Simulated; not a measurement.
Entries from a set of simulations; values are calculated unless marked as measured.

The Mo2N(OH)2 MXene monolayer between two gates. The cell holds 7 atoms: 2 H, 2 O, 2 Mo and 1 N. Cell: a = 2.806 Å, b = 2.806 Å, c = 44.317 Å, α = 90.0°, β = 90.0°, γ = 120.0°. Vacuum lies along c. The calculation used plane-wave DFT, PBE-D3(BJ), built-in PAW (and 1 further level or step), with cutoff 420 eV, 42×42×1 k-mesh, Fermi-Dirac occupations, smearing width 0.05 eV, 1 layers, stack Mo2N(OH)2 MXene monolayer, gates two, alike, added electrons 0, PAW set soft 2, distance from the layer to a gate 6 Å in one of its runs. The gap with uncharged gates is none, the gate voltage at 6×10¹³ holes per cm² is -1.98 V and the gate voltage at 6×10¹³ electrons per cm² is +1.76 V. The total capacitance near 4×10¹³ holes per cm² are 4.74 µF/cm². It took 12 runs, 13 min in all on 4 threads of Arm Neoverse V2, shared host (the runs of this entry). Putting 6×10¹³ holes per cm² on the layer takes -1.98 V on the gates; how far the Fermi level moves against the bands is taken for single layers without spin and with an even electron count alone. Plates 6 Å apart on both sides would give 2.95 µF/cm² in vacuum; the computed total runs from 4.7 to 5.54 µF/cm². A value over that of the plates means that the screening charge has its centre outside the outer atoms; a low density of states works the other way. The program's warnings: xc potential rough in thin density. The first relaxation ran with spin and lost its moment, and the later runs have none; other magnetic states were not tried. Spin-orbit coupling is left out, which matters for the bands of elements this heavy. The MXene's terminations sit over the metal atoms of its far layer; the site over carbon or nitrogen, which some compounds prefer, was not run.

[Hosts, paths, dates, database ids (printed as entryN), source tags and the programs' standing remarks are cut or masked in the printed files.]

[Maps of the electrostatic potential energy from the program leave out the sawtooth potential of an applied field or a dipole correction, so their vacuum need not be flat; planar profiles and work functions include it.]
